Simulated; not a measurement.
Rows from a G0W0 calculation on SnS (rocksalt (001) film, 2 layers) (G0W0 on PBEsol, plane waves, PAW; PAW set soft_1; 4×4×1 mesh, 162 empty bands, screening to 28 eV, PAW set soft_1 files), in eV. Spin-orbit coupling is left out.

```
row      Σx     Σc     Vxc     Z
  A   -7.57  -3.05  -11.42  0.74
  B  -17.33   2.09  -15.30  0.71
  C  -16.37   1.65  -14.85  0.72
  D   -5.20  -3.75   -9.55  0.74
  E   -5.37  -2.83   -8.74  0.76
  F   -9.41  -3.02  -13.36  0.73
```

**Question.** Which rows are filled states and which are empty ones, and how can one tell?

Filled: B and C. Empty: A, D, E and F. The sign of Σc tells: for a filled state bare exchange, which holds its interaction with itself, lies below Vxc (Σx − Vxc is -1.5 eV or lower here) and screening gives part back as a positive Σc. For an empty state Σx lies above Vxc (+3.4 eV or more) and the Coulomb hole leaves Σc negative.

The run (G0W0, PBEsol, SnS, 4 atoms, k-mesh 4×4×1, cutoff 420 eV, 162 empty bands, screening cutoff 28 eV, contour deformation) took 13 s on 8 threads of Arm Neoverse V1, shared host.

[Paths, hosts, dates, memory and timing lines, banners, echoed tables and standing remarks are left out of the program output.]

[Logs are printed without paths, hosts, clocks, repeated set-up lines and the standing remarks that a program may print on its own settings, such as how far it seeks lower states.]

[Runs of the session that timed out or met a known fault of the program may be left out.]

[Cells called generated may have been cut or substituted from an entry of the Crystallography Open Database or the Materials Project.]

[Hosts, paths, dates, database ids (printed as entryN), source tags and the programs' standing remarks are cut or masked in the printed files.]
